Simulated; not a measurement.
# Simulated XPS, UPS and emission spectra of MgI2, part 3 of 4

Aim: the valence spectrum of MgI2 from He I to hard X-rays, and which orbitals make each feature.

DFT, r2SCAN, plane-wave PAW, default files, scalar-relativistic (the session's first sound run).

So far. Step 2 (Self-consistent run, DOS and bands): At this level the gap is 4.09 eV on the path.

The database entry behind the starting cell has ideal inner coordinates that were not refined, so it need not match the best structure at ambient conditions.

### Step 5. With LDA

This step: DFT, LDA, plane-wave PAW, default files, scalar-relativistic.

The run is repeated with LDA on the same cell, to see how much the levels hang on the functional.

The input, input.yaml:

```yaml
crystal:
  lattice:
    - [4.14, 0.0, 0.0]
    - [-2.07, 3.5853451717, 0.0]
    - [0.0, 0.0, 6.88]
  atoms:
    - { symbol: I, position: [0.6666666667, 0.3333333333, 0.75] }
    - { symbol: I, position: [0.3333333333, 0.6666666667, 0.25] }
    - { symbol: Mg, position: [0.0, 0.0, 0.0] }
kpoints:
  mp_grid: { grid: [6, 6, 4] }
  band_path:
    path:
      - [[0.0, 0.0, 0.0], [0.5, 0.0, 0.0], [0.333333, 0.333333, 0.0], [0.0, 0.0, 0.0], [0.0, 0.0, 0.5], [0.5, 0.0, 0.5], [0.333333, 0.333333, 0.5], [0.0, 0.0, 0.5]]
      - [[0.5, 0.0, 0.5], [0.5, 0.0, 0.0]]
      - [[0.333333, 0.333333, 0.5], [0.333333, 0.333333, 0.0]]
    npoints: 10
scf:
  occupations: { method: fermi_dirac, width: 0.02 }
  n_extra_bands: 10
hamiltonian:
  xc: lda
  pseudopotentials: { kind: paw }
output:
  forces: true
  stress: true
  dos:
    projected: true
    de: 0.05
    e_range: [-28, 12]
    nscf_kmesh: { grid: [12, 12, 8] }
  fatbands: true
```

Started as:

```bash
$ dft run input.yaml --threads 2 --pin off --max-ram 4096MiB --backend cpu --events-out ev --progress --plain --runs-dir out
```

Numbers of over 12 decimals in the logs are rounded to 6 here.

Log:

```text
[...]
Crystal: 3 atoms, lattice volume = 102.122 Å³
Basis set: ecut = 420 eV, 1979 PW (Γ)
Bands: 32, of which v1, the nominal top of the filled ones, is band 22 counted from 1 (21 counted from 0)
Symmetry: 12 space group operations
[...]
k-points: 24 of 144
[...]
SCF iter   1: F=—  HF=-16616.495502 eV  |F-HF|=—  |Δ(HF+E_count)|=         —  Δρ=4.65e-3  dr2=7.21e-3  ethr=1.77e-3  ⟨swp⟩=7.8  Hψ=4187  notcnv=0  defer=5
[...]
SCF iter   7: F=-16616.490792 eV  HF=-16616.490792 eV  |F-HF|=2.66e-9  |Δ(HF+E_count)|=   5.25e-8  Δρ=1.63e-6  dr2=7.93e-9  ethr=2.27e-10  ⟨swp⟩=10.1  Hψ=3495  notcnv=0
SCF 1 converged in 7 iterations: F = -16616.490792 eV  dr2 = 7.93e-9
[...]
SCF converged after 7 iterations
Free energy (F): -16616.490792 eV
[...]
Internal energy: -16616.490792 eV  (E = F + TS)
E sigma→0 (E₀):  -16616.490792 eV
Fermi energy:    6.363496 eV
[...]
--- Forces (eV/Å), atoms counted from 1 ---
  atom   1  I     -0.00000000    -0.00000000     0.37553275
  atom   2  I      0.00000000     0.00000000    -0.37553275
  atom   3  Mg     0.00000000     0.00000000     0.00000000
  max |Σ_I F_I| component: 2.63e-31 eV/Å
--- Stress (GPa, compression-positive) ---
       -1.808238      -0.000000       0.000000
        0.000000      -1.808238       0.000000
        0.000000       0.000000      -2.389089
  P = ⅓ Tr σ = -2.0019 GPa (-20.019 kbar)
--- Band table (eV; the first three rows and the last of 24) ---
  k-point 0: bands = [... 18 lower, 4.3424, 4.6862, 4.7081, 4.7081, 8.0744, 9.4022, 11.4324, 11.4324, ... 6 higher]
  k-point 1: bands = [... 18 lower, 4.3889, 4.3889, 4.6597, 4.6597, 8.6726, 9.4466, 11.3236, 11.3236, ... 6 higher]
  k-point 2: bands = [... 18 lower, 4.4668, 4.4668, 4.5799, 4.5799, 9.2156, 9.4523, 11.2333, 11.2333, ... 6 higher]
  k-point 23: bands = [... 18 lower, 1.9482, 2.4388, 4.1532, 4.1532, 9.2710, 10.1674, 10.1674, 11.7225, ... 6 higher]
```

Elapsed: 29 s, on 2 threads of AMD EPYC 7R43, shared host; peak memory 0.49 GiB; 57 s of CPU time.

Numbers from this step:

| Item | Value |
| --- | --- |
| free energy | -16616.4908 eV |
| Fermi energy | 6.363 eV |
| pressure | -2.002 GPa |
| gap on the k-mesh | 3.327 eV |
| share of occupied states in no projected shell | 0.0146 of the occupied states in the window |
| gap on the path | 3.301 eV |
| least direct gap on the path | 3.366 eV |

The electronic bands at the labelled points (eV, zero at the valence-band maximum; v1 is the highest filled band, c1 the lowest empty one):

| point | v4 | v3 | v2 | v1 | c1 | c2 | c3 | c4 |
| --- | --- | --- | --- | --- | --- | --- | --- | --- |
| Γ | -0.37 | -0.02 | 0.00 | 0.00 | 3.37 | 4.69 | 6.72 | 6.72 |
| halfway | -1.55 | -0.92 | -0.27 | -0.17 | 4.36 | 5.23 | 6.16 | 6.99 |
| M | -1.96 | -1.30 | -0.98 | -0.41 | 3.52 | 5.13 | 5.27 | 6.79 |
| halfway | -1.85 | -1.83 | -1.04 | -1.03 | 3.74 | 5.85 | 6.16 | 6.87 |
| K | -2.31 | -1.89 | -1.33 | -1.33 | 3.58 | 7.09 | 7.09 | 7.57 |
| halfway | -2.07 | -0.95 | -0.63 | -0.33 | 4.54 | 5.84 | 6.54 | 6.75 |
| Γ | -0.37 | -0.02 | 0.00 | 0.00 | 3.37 | 4.69 | 6.72 | 6.72 |
| halfway | -0.32 | -0.32 | -0.05 | -0.05 | 3.96 | 4.74 | 6.62 | 6.62 |
| A | -0.24 | -0.24 | -0.13 | -0.13 | 4.51 | 4.74 | 6.53 | 6.53 |
| halfway | -1.09 | -1.05 | -0.73 | -0.41 | 4.15 | 5.55 | 6.32 | 6.95 |
| L | -1.13 | -1.08 | -0.85 | -0.70 | 3.33 | 4.93 | 5.57 | 5.87 |
| halfway | -1.94 | -1.65 | -0.65 | -0.60 | 3.97 | 5.27 | 5.92 | 6.71 |
| H | -2.76 | -2.27 | -0.56 | -0.56 | 4.56 | 5.46 | 5.46 | 7.01 |
| halfway | -1.41 | -1.11 | -0.73 | -0.66 | 4.40 | 5.77 | 6.62 | 6.68 |
| A | -0.24 | -0.24 | -0.13 | -0.13 | 4.51 | 4.74 | 6.53 | 6.53 |
| jump to L | -1.13 | -1.08 | -0.85 | -0.70 | 3.33 | 4.93 | 5.57 | 5.87 |
| halfway | -1.62 | -1.22 | -0.80 | -0.53 | 3.34 | 4.88 | 5.93 | 6.40 |
| M | -1.96 | -1.30 | -0.98 | -0.41 | 3.52 | 5.13 | 5.27 | 6.79 |
| jump to H | -2.76 | -2.27 | -0.56 | -0.56 | 4.56 | 5.46 | 5.46 | 7.01 |
| halfway | -2.58 | -2.07 | -0.91 | -0.91 | 4.00 | 6.11 | 6.11 | 7.47 |
| K | -2.31 | -1.89 | -1.33 | -1.33 | 3.58 | 7.09 | 7.09 | 7.57 |

Of the projections kept (I s, I p, Mg s, not projected), the largest for each band there; the rest of the weight can lie on other orbitals:

```csv
point,v4,v3,v2,v1,c1,c2,c3,c4
Γ,I p 0.99,I p 0.99,I p 0.98,I p 0.98,Mg s 0.66,not projected 1.00,not projected 0.98,not projected 0.98
M,I p 0.98,I p 0.97,I p 0.96,I p 0.99,Mg s 0.55,not projected 0.99,not projected 0.93,not projected 0.97
K,I p 0.96,I p 0.97,I p 0.99,I p 0.99,Mg s 0.54,not projected 0.96,not projected 0.96,not projected 0.83
Γ,I p 0.99,I p 0.99,I p 0.98,I p 0.98,Mg s 0.66,not projected 1.00,not projected 0.98,not projected 0.98
A,I p 0.98,I p 0.98,I p 0.99,I p 0.99,Mg s 0.56,not projected 1.00,not projected 0.99,not projected 0.99
L,I p 0.96,I p 0.96,I p 0.99,I p 0.99,Mg s 0.65,not projected 0.97,not projected 0.98,not projected 0.99
```

The electronic bands as a text plot (rows in eV, shown from -8.0 to 5.9 only):

```
    5.6 |  +  +++ +       ++         +++ +++++++++++++   + +++
    5.0 |++ ++++++          ++  +++++   +++++         +++++++
    4.4 |  ++            +++  ++ ++++++      ++++++++++++    ++
    3.8 | +  ++++ +++++++   +   +      ++   +                  ++
    3.3 |+       +           +++         +++             ++++
    2.7 |
    2.1 |
    1.5 |
    1.0 |
    0.4 |
   -0.2 |*********        *************              ****  **
   -0.8 | *********    *******  *   *******************  *******
   -1.4 |  ** ************       ***   ******     ***  ******   *
   -1.9 |   ************* **        ***      ** **** **    ** ***
   -2.5 |    *************        **** *      ***********   *****
   -3.1 |   ***     ********     *    ***************    *** ****
   -3.7 |***   *****        *****        *****           ****
   -4.2 |
   -4.8 |
   -5.4 |
   -6.0 |
   -6.6 |
   -7.1 |
   -7.7 |
         Γ      M    K        Γ   A       L    H       A|L M|H  K
```

Side by side:

```csv
quantity,this run,base run,difference
gap on the path (eV),3.3012,4.0922,-0.791
least direct gap on the path (eV),3.3663,4.4648,-1.10
gap on the k-mesh (eV),3.3266,4.1162,-0.790
```

One result that differs is the least direct gap on the path, 3.37 eV against 4.46 eV.

At this level the gap is 3.30 eV on the path.

### Step 6. With PBEsol

This step: DFT, PBEsol, plane-wave PAW, default files, scalar-relativistic.

The run is repeated with PBEsol on the same cell, to see how much the levels hang on the functional.

Edit input.yaml of step 5 so:

```diff
@@ -21,3 +21,3 @@
 hamiltonian:
-  xc: lda
+  xc: pbesol
   pseudopotentials: { kind: paw }
```

Log:

```text
[...]
Crystal: 3 atoms, lattice volume = 102.122 Å³
Basis set: ecut = 420 eV, 1979 PW (Γ), exchange–correlation on 60×60×96 points (8 copies of the dense FFT grid, shifted against one another)
Bands: 32, of which v1, the nominal top of the filled ones, is band 22 counted from 1 (21 counted from 0)
Symmetry: 12 space group operations
[...]
k-points: 24 of 144
[...]
SCF iter   1: F=—  HF=-16779.809967 eV  |F-HF|=—  |Δ(HF+E_count)|=         —  Δρ=1.94e-3  dr2=2.55e-3  ethr=1.77e-3  ⟨swp⟩=7.8  Hψ=4113  notcnv=0  defer=6
[...]
SCF iter   7: F=-16779.808098 eV  HF=-16779.808098 eV  |F-HF|=1.04e-8  |Δ(HF+E_count)|=   6.95e-7  Δρ=3.36e-6  dr2=2.62e-8  ethr=2.27e-10  ⟨swp⟩=9.3  Hψ=4184  notcnv=0
SCF 1 converged in 7 iterations: F = -16779.808098 eV  dr2 = 2.62e-8
[...]
SCF converged after 7 iterations
Free energy (F): -16779.808098 eV
[...]
Internal energy: -16779.808098 eV  (E = F + TS)
E sigma→0 (E₀):  -16779.808098 eV
Fermi energy:    6.578316 eV
[...]
--- Forces (eV/Å), atoms counted from 1 ---
  atom   1  I      0.00000000    -0.00000000     0.29517858
  atom   2  I      0.00000000     0.00000000    -0.29517858
  atom   3  Mg     0.00000000     0.00000000     0.00000000
  max |Σ_I F_I| component: 1.11e-16 eV/Å
--- Stress (GPa, compression-positive) ---
       -0.649881       0.000000      -0.000000
        0.000000      -0.649881       0.000000
        0.000000       0.000000      -1.115509
  P = ⅓ Tr σ = -0.8051 GPa (-8.051 kbar)
--- Band table (eV; the first three rows and the last of 24) ---
  k-point 0: bands = [... 18 lower, 4.5014, 4.8462, 4.8703, 4.8703, 8.3883, 9.6090, 11.6443, 11.6443, ... 6 higher]
  k-point 1: bands = [... 18 lower, 4.5478, 4.5478, 4.8219, 4.8219, 8.9690, 9.6588, 11.5357, 11.5357, ... 6 higher]
  k-point 2: bands = [... 18 lower, 4.6246, 4.6246, 4.7429, 4.7429, 9.4946, 9.6740, 11.4462, 11.4462, ... 6 higher]
  k-point 23: bands = [... 18 lower, 2.1094, 2.6058, 4.3118, 4.3118, 9.5416, 10.3751, 10.3751, 11.9859, ... 6 higher]
```

Run time: 27 s. Hardware: 2 threads; peak memory 0.51 GiB; 52 s of CPU time.

Numbers from this step:

* free energy: -16779.8081 eV
* Fermi energy: 6.578 eV
* pressure: -0.8051 GPa
* gap on the k-mesh: 3.435 eV
* gap on the path: 3.408 eV
* least direct gap on the path: 3.518 eV

The electronic bands at the labelled points (eV, zero at the valence-band maximum; v1 is the highest filled band, c1 the lowest empty one):

```
    point     v4     v3     v2     v1    c1    c2    c3    c4
        Γ  -0.37  -0.02   0.00   0.00  3.52  4.74  6.77  6.77
  halfway  -1.54  -0.92  -0.28  -0.17  4.46  5.30  6.19  7.04
        M  -1.96  -1.30  -0.98  -0.41  3.61  5.18  5.30  6.83
  halfway  -1.85  -1.83  -1.04  -1.03  3.85  5.87  6.21  6.91
        K  -2.32  -1.89  -1.33  -1.33  3.69  7.11  7.11  7.64
  halfway  -2.08  -0.95  -0.64  -0.33  4.64  5.91  6.57  6.77
        Γ  -0.37  -0.02   0.00   0.00  3.52  4.74  6.77  6.77
  halfway  -0.32  -0.32  -0.05  -0.05  4.10  4.79  6.67  6.67
        A  -0.25  -0.25  -0.13  -0.13  4.62  4.80  6.58  6.58
  halfway  -1.09  -1.04  -0.73  -0.41  4.25  5.61  6.34  6.98
        L  -1.13  -1.09  -0.85  -0.70  3.44  4.99  5.56  5.92
  halfway  -1.93  -1.65  -0.65  -0.61  4.08  5.33  5.93  6.75
        H  -2.76  -2.26  -0.56  -0.56  4.67  5.50  5.50  7.12
  halfway  -1.41  -1.11  -0.73  -0.66  4.51  5.82  6.65  6.72
        A  -0.25  -0.25  -0.13  -0.13  4.62  4.80  6.58  6.58
jump to L  -1.13  -1.09  -0.85  -0.70  3.44  4.99  5.56  5.92
  halfway  -1.62  -1.22  -0.80  -0.54  3.44  4.91  5.94  6.45
        M  -1.96  -1.30  -0.98  -0.41  3.61  5.18  5.30  6.83
jump to H  -2.76  -2.26  -0.56  -0.56  4.67  5.50  5.50  7.12
  halfway  -2.58  -2.07  -0.91  -0.91  4.11  6.15  6.15  7.56
        K  -2.32  -1.89  -1.33  -1.33  3.69  7.11  7.11  7.64
```

Of the projections kept (I s, I p, Mg s, not projected), the largest for each band there; the rest of the weight can lie on other orbitals:

```csv
point,v4,v3,v2,v1,c1,c2,c3,c4
Γ,I p 0.99,I p 0.99,I p 0.98,I p 0.98,Mg s 0.66,not projected 1.00,not projected 0.98,not projected 0.98
M,I p 0.98,I p 0.97,I p 0.96,I p 0.99,Mg s 0.54,not projected 0.99,not projected 0.92,not projected 0.97
K,I p 0.96,I p 0.97,I p 0.99,I p 0.99,Mg s 0.54,not projected 0.96,not projected 0.96,not projected 0.83
Γ,I p 0.99,I p 0.99,I p 0.98,I p 0.98,Mg s 0.66,not projected 1.00,not projected 0.98,not projected 0.98
A,I p 0.98,I p 0.98,I p 0.99,I p 0.99,Mg s 0.56,not projected 1.00,not projected 0.99,not projected 0.99
L,I p 0.96,I p 0.96,I p 0.99,I p 0.99,Mg s 0.65,not projected 0.97,not projected 0.98,not projected 0.99
```

The electronic bands as a text plot (rows in eV, shown from -8.0 to 5.9 only):

```
    5.6 |  + +++  +       ++         +++ ++++++++++++++  + +++
    5.0 |++ ++++++          ++  +++++   +++++        ++++++++
    4.5 |  +++           +++  ++ +++ ++      ++++++++  ++    ++
    3.9 |++   +++++++++++   ++ ++      ++   +               +  ++
    3.3 |                     +          +++             +++
    2.7 |
    2.1 |
    1.6 |
    1.0 |
    0.4 |
   -0.2 |*********        *************              ****  **
   -0.8 |**** *****    *******  *   *******************  *******
   -1.3 |  ***************       ***   ******     ***  ******   *
   -1.9 |   ************  **        ***      ** **** **    ** ***
   -2.5 |    *************        **** *      **** ******    ****
   -3.1 |   ***     ********     *    ***************    ********
   -3.7 |***   *****        *****        *****           ****
   -4.2 |
   -4.8 |
   -5.4 |
   -6.0 |
   -6.6 |
   -7.1 |
   -7.7 |
         Γ      M    K        Γ   A       L    H       A|L M|H  K
```

Maxima picked by a test of local sharpness, so broad peaks and shoulders can be missing; peaks within 0.45 eV of a curve's cut are left out. Valence peaks, by row:

```
photon energy (eV)  binding energy (eV)  height (% of the maximum within 13 eV)  main shell  its share (%)
              21.2                2.992                                   40.84        I 5p          98.98
              21.2               0.6424                                     100        I 5p          99.96
               150                11.34                                     100        I 5s           98.2
               150                3.142                                   44.92        I 5p          66.53
               150               0.6424                                   77.48        I 5p          97.41
               250                11.34                                   85.45        I 5s          98.32
               250                3.142                                   50.32        I 5p          77.64
               250               0.6424                                     100        I 5p          98.65
              1487                11.34                                   53.91        I 5s          98.81
              1487                3.042                                   44.06        I 5p           91.2
              1487               0.6424                                     100        I 5p          99.53
              5415                11.34                                   79.13        I 5s          99.35
              5415                3.042                                   44.25        I 5p           90.7
              5415               0.6424                                     100        I 5p          99.42
```

Spectra as before, but with a recipe of its own (widths, and in some runs the light), which changes peak heights and what is resolved: Gaussian 0.35 eV, Lorentzian 0.05 eV plus 0.08 times the binding energy, linear light, analyser at 30°, Fermi edge at 300 K; some photon energies differ too.

Side by side:

| quantity | this run | base run | difference |
| --- | --- | --- | --- |
| gap on the path (eV) | 3.4075 | 4.0922 | -0.685 |
| least direct gap on the path (eV) | 3.5179 | 4.4648 | -0.947 |
| gap on the k-mesh (eV) | 3.4351 | 4.1162 | -0.681 |

The two runs differ clearly in the least direct gap on the path: 3.52 eV against 4.46 eV.

At this level the gap is 3.41 eV on the path.

(Continued in part 4 of 4.)

[Logs are printed without paths, hosts, clocks, repeated set-up lines and the standing remarks that a program may print on its own settings, such as how far it seeks lower states.]

[Hosts, paths, dates, database ids (printed as entryN), source tags and the programs' standing remarks are cut or masked in the printed files.]

[Maps of the electrostatic potential energy from the program leave out the sawtooth potential of an applied field or a dipole correction, so their vacuum need not be flat; work functions include it.]

[Peak lists hold at most the 14 tallest peaks of each spectrum; further lines can be left out.]
